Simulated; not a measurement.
# Resistivity from frozen vibrations: Ta(100) with 4 thermally displaced layers, 2x2

Wanted: the phonon-limited resistivity of Ta at 80 K by the Landauer route. The measured value for the pure metal at this temperature is 2.62 µΩ cm (CRC Handbook of Chemistry and Physics, 84th ed., 2003, Electrical Resistivity of Pure Metals).

Method: plane-wave DFT, PBE, PAW files; ballistic transport by layer matching (Landauer), zero bias; PAW set soft_1.

### Step 1. Starting point

The cell holds 56 atoms: 56 Ta. Cell: a = 6.605 Å, b = 6.605 Å, c = 23.118 Å, α = 90.0°, β = 90.0°, γ = 90.0°. It derives from Ta. Regions: lead, 40 atoms (40 Ta); scattering region, 16 atoms (16 Ta). The structure is stacked along c, and the current runs across the ab planes.

### Step 2. With 4 displaced layers

Each atom of 4 layers is moved at random, by amounts drawn from a normal law 0.0371 Å wide in each direction from the Debye model (240 K) at 80 K. The layers about the cell's end stay perfect and serve as the lead. Disorder leaves little or no symmetry, which makes such runs dear. Energies from -0.05 to 0.05 eV in steps of 0.05 eV are too few for the program's thermal sum, so it prints no conductance; for a metal the transmission near the Fermi level serves, at a fraction of the cost.

Contents of input.yaml:

```yaml
crystal:
  lattice:
    - [6.60512, 0.0, 0.0]
    - [0.0, 6.60512, 0.0]
    - [0.0, 0.0, 23.11792]
  atoms:
    - { symbol: Ta, position: [0.0, 0.0, 0.0357142857] }
    - { symbol: Ta, position: [0.0, 0.5, 0.0357142857] }
    - { symbol: Ta, position: [0.5, 0.0, 0.0357142857] }
    - { symbol: Ta, position: [0.5, 0.5, 0.0357142857] }
    - { symbol: Ta, position: [0.25, 0.25, 0.1071428571] }
    - { symbol: Ta, position: [0.25, 0.75, 0.1071428571] }
    - { symbol: Ta, position: [0.75, 0.25, 0.1071428571] }
    - { symbol: Ta, position: [0.75, 0.75, 0.1071428571] }
    - { symbol: Ta, position: [0.0, 0.0, 0.1785714286] }
    - { symbol: Ta, position: [0.0, 0.5, 0.1785714286] }
    - { symbol: Ta, position: [0.5, 0.0, 0.1785714286] }
    - { symbol: Ta, position: [0.5, 0.5, 0.1785714286] }
    - { symbol: Ta, position: [0.25, 0.25, 0.25] }
    - { symbol: Ta, position: [0.25, 0.75, 0.25] }
    - { symbol: Ta, position: [0.75, 0.25, 0.25] }
    - { symbol: Ta, position: [0.75, 0.75, 0.25] }
    - { symbol: Ta, position: [0.0, 0.0, 0.3214285714] }
    - { symbol: Ta, position: [0.0, 0.5, 0.3214285714] }
    - { symbol: Ta, position: [0.5, 0.0, 0.3214285714] }
    - { symbol: Ta, position: [0.5, 0.5, 0.3214285714] }
    - { symbol: Ta, position: [0.250705693, 0.2492585276, 0.3938841532] }
    - { symbol: Ta, position: [0.2505887788, 0.7469934185, 0.3934370128] }
    - { symbol: Ta, position: [0.757319034, 0.2553157343, 0.3917286017] }
    - { symbol: Ta, position: [0.7428974981, 0.7465017125, 0.392923415] }
    - { symbol: Ta, position: [0.9869501696, 0.9987719758, 0.462287716] }
    - { symbol: Ta, position: [0.995889962, 0.4969452071, 0.4637784813] }
    - { symbol: Ta, position: [0.5023103818, 0.0058513731, 0.4640795904] }
    - { symbol: Ta, position: [0.507669626, 0.4962664246, 0.4648494115] }
    - { symbol: Ta, position: [0.2550709577, 0.2505276681, 0.5345219772] }
    - { symbol: Ta, position: [0.2448265804, 0.7474308966, 0.5360674004] }
    - { symbol: Ta, position: [0.7443332595, 0.2488259485, 0.5354589454] }
    - { symbol: Ta, position: [0.7530356343, 0.7512048293, 0.5362841772] }
    - { symbol: Ta, position: [0.9963302196, 0.9992725103, 0.6084000751] }
    - { symbol: Ta, position: [0.0083822646, 0.4929331724, 0.6095706528] }
    - { symbol: Ta, position: [0.5075540703, 0.0043853102, 0.60756695] }
    - { symbol: Ta, position: [0.4982380278, 0.5081835143, 0.6102864147] }
    - { symbol: Ta, position: [0.25, 0.25, 0.6785714286] }
    - { symbol: Ta, position: [0.25, 0.75, 0.6785714286] }
    - { symbol: Ta, position: [0.75, 0.25, 0.6785714286] }
    - { symbol: Ta, position: [0.75, 0.75, 0.6785714286] }
    - { symbol: Ta, position: [0.0, 0.0, 0.75] }
    - { symbol: Ta, position: [0.0, 0.5, 0.75] }
    - { symbol: Ta, position: [0.5, 0.0, 0.75] }
    - { symbol: Ta, position: [0.5, 0.5, 0.75] }
    - { symbol: Ta, position: [0.25, 0.25, 0.8214285714] }
    - { symbol: Ta, position: [0.25, 0.75, 0.8214285714] }
    - { symbol: Ta, position: [0.75, 0.25, 0.8214285714] }
    - { symbol: Ta, position: [0.75, 0.75, 0.8214285714] }
    - { symbol: Ta, position: [0.0, 0.0, 0.8928571429] }
    - { symbol: Ta, position: [0.0, 0.5, 0.8928571429] }
    - { symbol: Ta, position: [0.5, 0.0, 0.8928571429] }
    - { symbol: Ta, position: [0.5, 0.5, 0.8928571429] }
    - { symbol: Ta, position: [0.25, 0.25, 0.9642857143] }
    - { symbol: Ta, position: [0.25, 0.75, 0.9642857143] }
    - { symbol: Ta, position: [0.75, 0.25, 0.9642857143] }
    - { symbol: Ta, position: [0.75, 0.75, 0.9642857143] }
kpoints:
  mp_grid: { grid: [4, 4, 1] }
hamiltonian:
  xc: pbe
  pseudopotentials: { kind: paw, paw: { folder: soft_1 } }
scf:
  occupations: { method: fermi_dirac, width: 0.1 }
output:
  transmission: { leads: [[0, 4]], kmesh: [8, 8], e_range: [-0.05, 0.05], de: 0.05 }
  write_potential: true
  write_density: true
  volumetric_format: npy
  elf: true
```

Launch:

```console
$ dft run input.yaml --threads 4 --pin off --max-ram 15360MiB --backend cpu --events-out ev --progress --plain --runs-dir out
```

Numbers of over 12 decimals in the logs are rounded to 6 here.

The log of the run:

```text
Engine: dft, x86_64-unknown-linux-gnu
Pseudopotentials: kind: paw
Pseudopotential: Ta, paw, valence charge 13, recommended cutoff 420 eV (normal), soft_1/Ta.paw
Functional definition: PBE
  parameter kappa = 0.804
  parameter beta = 0.066725
  exchange = pbe_x(kappa = kappa, mu = beta*pi^2/3)
  correlation = pbe_c(beta = beta)
Crystal: 56 atoms, lattice volume = 1008.580 Å³
Basis set: ecut = 420 eV, 19677 PW (Γ)
Bands: 437, of which v1, the nominal top of the filled ones, is band 364 counted from 1 (363 counted from 0)
Symmetry: 1 space group operations
Space group: P1 (ITA 1), of the structure as read, at distance tolerance 1.0e-4 Å
k-points: 10 of 16 (time reversal used)
Non-local potential: Ta, projectors of the file, l = 0: 3, l = 1: 2, l = 2: 2, l = 3: 1
PAW form: soft (Blöchl's): semilocal exchange-correlation on the pseudo side does not see the compensation charge
PAW one-centre angular grid: Ta, 590 points (default); XC on 64 Gauss nodes
Initial density: superposition of atomic densities (chi_scale 0.1, normalization cell)
Initial wavefunctions: pseudopotential atomic-orbital guess
Functional: x = pbe(κ = 0.804, μ = 0.219515), c = pbe(β = 0.066725)
SCF iter   1: F=—  HF=-556268.349475 eV  |F-HF|=—  |Δ(HF+E_count)|=         —  Δρ=4.15e-2  dr2=1.96e1  ethr=3.10e-3  ⟨swp⟩=5.7  Hψ=17412  notcnv=0
preconditioner: auto → Kerker (q_TF=auto, 2.584 Å⁻¹)  [metal: Δε(μ)=0.004 eV  Ē_g=4.265 eV  σ=0.100 eV  W_gap=0.01  n_scr=294 (ndim 8)  ℏωp=19.6 eV  f_vac=0.000  D(μ)=65.19/eV (n_scr^D=652)]
SCF iter   2: F=—  HF=-556264.187217 eV  |F-HF|=—  |Δ(HF+E_count)|=    4.16e0  Δρ=2.56e-2  dr2=6.86e0  ethr=2.69e-3  ⟨swp⟩=2.0  Hψ=5403  notcnv=0  defer=139
SCF iter   3: F=—  HF=-556262.006797 eV  |F-HF|=—  |Δ(HF+E_count)|=    2.18e0  Δρ=2.63e-3  dr2=5.25e-2  ethr=9.42e-4  ⟨swp⟩=2.0  Hψ=7591  notcnv=0  defer=139
SCF iter   4: F=—  HF=-556262.001433 eV  |F-HF|=—  |Δ(HF+E_count)|=   5.36e-3  Δρ=3.03e-4  dr2=6.84e-4  ethr=7.21e-6  ⟨swp⟩=2.8  Hψ=8266  notcnv=0  defer=139
SCF iter   5: F=—  HF=-556262.001298 eV  |F-HF|=—  |Δ(HF+E_count)|=   1.35e-4  Δρ=5.11e-5  dr2=1.13e-5  ethr=9.39e-8  ⟨swp⟩=2.0  Hψ=7690  notcnv=0  defer=139
SCF iter   6: F=—  HF=-556262.000610 eV  |F-HF|=—  |Δ(HF+E_count)|=   6.89e-4  Δρ=6.57e-6  dr2=2.54e-7  ethr=1.55e-9  ⟨swp⟩=2.1  Hψ=8250  notcnv=0  defer=139
SCF iter   7: F=-556262.000610 eV  HF=-556262.000610 eV  |F-HF|=1.16e-10  |Δ(HF+E_count)|=   1.19e-8  Δρ=8.65e-7  dr2=5.42e-9  ethr=1.37e-11  ⟨swp⟩=9.6  Hψ=11178  notcnv=0
SCF 1 converged in 7 iterations: F = -556262.000610 eV  dr2 = 5.42e-9
  greatest PAW one-centre occupation: 0.999 electrons in one spin orbital (limit 2), on the Ta atom at site 43 (counted from 0), in its partial waves of l = 0
transmission: 144 of 1428 steps passed
transmission: 288 of 1428 steps passed
[...]
transmission: 1428 of 1428 steps passed
SCF converged after 7 iterations
Free energy (F): -556262.000610 eV
Harris-Foulkes:  -556262.000610 eV  (|F-HF|=1.16e-10)
Internal energy: -556259.696276 eV  (E = F + TS)
E sigma→0 (E₀):  -556260.848443 eV
Entropy (-TS):   -2.304334 eV (-41.149 meV/atom)
Fermi energy:    18.518554 eV
--- Per-component energies (eV) ---
  E_band       = -5880.141829
  E_kinetic    = 22044.769111
  E_local      = -30680.687717  (includes V_loc(G=0)·N_el)
  E_nonlocal   = -614.452519
  E_hartree    = 11115.723360
  E_xc         = -17993.954944
  E_vxc        = -13088.898654  (∫ρ·V_xc dr)
  E_paw        = -465060.833278  (= ΣΔE_a)
  E_vpaw       = -5772.325051  (= ΣTr[D̂ρ^β])
  E_aug_tail   = 0.005412  (compensation charges beyond the density's cutoff)
  E_ewald      = -75070.265701
  E_smearing   = -2.304334  (= −TS)
  E_closure    = 0.000000  (closes the sum)
  Σ components = -556262.000610   (vs F -556262.000610, Δ=0.00e0)
--- Band table (eV; the first three rows and the last of 10) ---
  k-point 0: bands = [... 360 lower, 19.1821, 19.1904, 19.1921, 19.2382, 19.2418, 19.2456, 19.4202, 19.4279, ... 69 higher]
  k-point 1: bands = [... 360 lower, 18.8899, 18.8921, 18.8938, 18.9014, 18.9369, 18.9492, 18.9912, 19.0114, ... 69 higher]
  k-point 2: bands = [... 360 lower, 18.3656, 18.3915, 18.4251, 18.4477, 18.4572, 18.4680, 18.5907, 18.5949, ... 69 higher]
  k-point 9: bands = [... 360 lower, 17.9361, 17.9401, 17.9442, 17.9471, 17.9595, 17.9675, 17.9705, 17.9861, ... 69 higher]
--- Transmission ---
  basis      : 377 plane waves across, 42 finite elements along
  points     : 34, standing for a mesh of 8 x 8
  energies   : 3 from -0.050000 to 0.050000 eV about the Fermi level, 0.050000 eV apart; the leads are filled to 0.000000 eV, and channels, transmission and decay are at 0.000000 eV
  crystal 0  : Ta4, at the sites [0, 4], period 1.6513 Å, over 16.51 Å; its Hamiltonian steps by up to 2.1 meV
    offset         : up to 0.0000 Å between an atom of the period and one for which it stands
    channels       : 1.048438e1 a spin
    conductance    : none, the energies end too early or step too widely for 300 K: set another output.transmission.e_range or a lower de, or, where they end at an eighth of basis.ecutwfc, a higher one
  junction   : crystal 0 to crystal 0, 0.70 to 22.16 Å
    transmission   : 9.441527e0 a spin
    conductance    : none, the energies end too early or step too widely for 300 K: set another output.transmission.e_range or a lower de, or, where they end at an eighth of basis.ecutwfc, a higher one
```

Wall time 11 min (4 threads of Intel Xeon Platinum 8559C (Emerald Rapids), shared host); peak memory 8.3 GiB; 36 min of CPU time.

This step gave:

| Quantity | Value |
| --- | --- |
| free energy | -556262.0006 eV |
| energy at zero smearing | -556260.8484 eV |
| Fermi energy | 18.52 eV |
| cell area | 43.63 Å² |
| transmission per spin nearest the Fermi level | 9.442 |
| open channels per spin nearest the Fermi level | 10.48 |
| step of the lead's potential | 2.1 meV |

Per spin. The transmission, zone mean by energy, zero at the Fermi level:

| energy (eV) | transmission, zone mean |
| --- | --- |
| -0.0500 | 9.59 |
| 0.0000 | 9.44 |
| 0.0500 | 9.12 |

Per spin. The open channels, zone mean, lead by energy, zero at the Fermi level:

| energy (eV) | open channels, zone mean, lead |
| --- | --- |
| -0.0500 | 10.3 |
| 0.0000 | 10.5 |
| 0.0500 | 9.98 |

Transmission over k1 and k2. At 0.0000 eV from the Fermi level.

Ten even steps from '0' (3.9) to '9' (12.2):
```
20388830
33999993
68988897
68988898
67988898
33999993
20388830
02366632
```
Columns: k1 (b1) from -0.5 to 0.375; rows upwards: k2 (b2) from -0.5 to 0.375.

Open channels over k1 and k2. At 0.0000 eV from the Fermi level.

Values, 8 rows by 8 columns:
```
 6.0  4.0  9.0 12.0 12.0 12.0  9.0  4.0
 8.0  9.0 13.0 14.0 14.0 14.0 13.0  9.0
10.0 12.0 14.0 11.0 11.0 11.0 14.0 12.0
10.0 12.0 14.0 11.0 11.0 11.0 14.0 12.0
10.0 12.0 14.0 11.0 11.0 11.0 14.0 12.0
 8.0  9.0 13.0 14.0 14.0 14.0 13.0  9.0
 6.0  4.0  9.0 12.0 12.0 12.0  9.0  4.0
 4.0  6.0  8.0 10.0 10.0 10.0  8.0  6.0
```
Columns: k1 (b1) from -0.5 to 0.375; rows upwards: k2 (b2) from -0.5 to 0.375.

Electrostatic potential energy in the ca plane at fractional y = 0.000, with atoms of Ta within 0.2 Å of it. With pseudopotentials it is smooth inside the atoms' cores, unlike the true potential.

Values in eV, 10 rows by 16 columns, each cell a mean:
```
-25 -10  18 -13 -22  16  -4 -33  11  12 -30  -3  17 -21 -14  18
 10  14  20  13  11  20  14   5  18  19   8  15  20  11  13  20
 19  20  20  20  19  20  20  18  20  20  18  20  20  19  19  20
  1   8  20   7   2  19  12  -2  17  17  -4  11  19   3   6  20
-32 -15  18 -19 -29  16  -4 -38   8   9 -38  -7  16 -28 -20  18
-25 -10  18 -13 -22  17   1 -29  11  12 -27   0  17 -21 -14  18
 10  14  20  13  11  20  17   9  19  19  11  17  20  11  13  20
 19  20  20  20  19  20  20  20  20  20  19  20  20  19  19  20
  1   8  20   7   2  19  14   4  18  18   1  12  19   3   6  20
-32 -15  18 -19 -29  16  -4 -34  10  10 -36  -6  16 -28 -20  18
```
Columns run along c (16.0 Å, from fractional 0.15 to 0.85 of the cell; values clipped at the 3rd and 97th percentile), rows up along a (6.6 Å). Atoms in or near the plane, at fractional coordinates: Ta at (0.18, 0.00), Ta at (0.18, 0.50), Ta at (0.32, 0.00), Ta at (0.32, 0.50), Ta at (0.46, 0.99), Ta at (0.46, 0.50), Ta at (0.61, 0.00), Ta at (0.61, 0.51), Ta at (0.75, 0.00), Ta at (0.75, 0.50).

Valence density in the ca plane at fractional y = 0.000, with atoms of Ta within 0.2 Å of it. It is the smooth field of the valence electrons, not physical close to the nuclei.

Values in e/Å³, 10 rows by 16 columns, each cell a mean:
```
3.0 1.9 0.2 2.1 2.8 0.3 1.5 3.7 0.5 0.5 3.5 1.4 0.3 2.7 2.2 0.2
0.5 0.4 0.2 0.4 0.5 0.2 0.4 0.7 0.3 0.3 0.6 0.3 0.2 0.5 0.4 0.2
0.2 0.2 0.2 0.2 0.2 0.2 0.2 0.3 0.2 0.2 0.3 0.2 0.2 0.2 0.2 0.2
1.0 0.6 0.2 0.7 0.9 0.2 0.5 1.2 0.3 0.3 1.3 0.5 0.3 0.9 0.7 0.2
3.5 2.3 0.3 2.5 3.3 0.3 1.5 4.0 0.7 0.6 4.0 1.7 0.3 3.2 2.7 0.3
3.0 1.9 0.2 2.1 2.8 0.3 1.1 3.4 0.5 0.5 3.2 1.2 0.3 2.7 2.2 0.2
0.5 0.4 0.2 0.4 0.5 0.2 0.3 0.5 0.3 0.2 0.4 0.3 0.2 0.5 0.4 0.2
0.2 0.2 0.2 0.2 0.2 0.2 0.2 0.2 0.2 0.2 0.2 0.2 0.2 0.2 0.2 0.2
1.0 0.6 0.2 0.7 0.9 0.2 0.4 0.8 0.3 0.3 1.0 0.5 0.2 0.9 0.7 0.2
3.5 2.3 0.3 2.5 3.3 0.3 1.5 3.7 0.5 0.5 3.8 1.7 0.3 3.2 2.7 0.3
```
Columns run along c (16.0 Å, from fractional 0.15 to 0.85 of the cell), rows up along a (6.6 Å). Atoms in or near the plane, at fractional coordinates: Ta at (0.18, 0.00), Ta at (0.18, 0.50), Ta at (0.32, 0.00), Ta at (0.32, 0.50), Ta at (0.46, 0.99), Ta at (0.46, 0.50), Ta at (0.61, 0.00), Ta at (0.61, 0.51), Ta at (0.75, 0.00), Ta at (0.75, 0.50).

ELF in the ca plane at fractional y = 0.000, with atoms of Ta within 0.2 Å of it. It is the smooth field of the valence electrons, not physical close to the nuclei.

Values, 10 rows by 16 columns, each cell a mean:
```
0.57 0.47 0.37 0.49 0.55 0.34 0.43 0.56 0.34 0.34 0.59 0.42 0.35 0.55 0.50 0.37
0.28 0.33 0.49 0.32 0.28 0.48 0.36 0.31 0.42 0.43 0.28 0.36 0.48 0.29 0.31 0.49
0.39 0.46 0.46 0.45 0.40 0.46 0.48 0.35 0.50 0.48 0.36 0.48 0.46 0.41 0.44 0.46
0.36 0.33 0.48 0.33 0.35 0.44 0.34 0.39 0.40 0.40 0.41 0.35 0.46 0.35 0.33 0.48
0.52 0.48 0.32 0.49 0.51 0.30 0.42 0.51 0.34 0.33 0.49 0.43 0.31 0.51 0.50 0.32
0.57 0.47 0.37 0.49 0.55 0.35 0.40 0.61 0.34 0.34 0.61 0.40 0.35 0.55 0.50 0.37
0.28 0.33 0.49 0.32 0.28 0.48 0.37 0.26 0.43 0.44 0.26 0.37 0.47 0.29 0.31 0.49
0.39 0.46 0.46 0.45 0.40 0.47 0.48 0.39 0.48 0.48 0.37 0.48 0.46 0.41 0.44 0.46
0.36 0.33 0.48 0.33 0.35 0.46 0.34 0.32 0.40 0.39 0.36 0.34 0.46 0.35 0.33 0.48
0.52 0.48 0.32 0.49 0.51 0.31 0.43 0.56 0.33 0.32 0.52 0.44 0.31 0.51 0.50 0.32
```
Columns run along c (16.0 Å, from fractional 0.15 to 0.85 of the cell), rows up along a (6.6 Å). Atoms in or near the plane, at fractional coordinates: Ta at (0.18, 0.00), Ta at (0.18, 0.50), Ta at (0.32, 0.00), Ta at (0.32, 0.50), Ta at (0.46, 0.99), Ta at (0.46, 0.50), Ta at (0.61, 0.00), Ta at (0.61, 0.51), Ta at (0.75, 0.00), Ta at (0.75, 0.50).

Over the solved energies the transmission per spin lies between 9.12 and 9.59, out of 10.3 channels of the lead on average (up to 10.5).

(Continued in part 2 of 2.)

[Logs are printed without paths, hosts, clocks, repeated set-up lines and the standing remarks that a program may print on its own settings, such as how far it seeks lower states.]

[Hosts, paths, dates, database ids (printed as entryN), source tags and the programs' standing remarks are cut or masked in the printed files.]
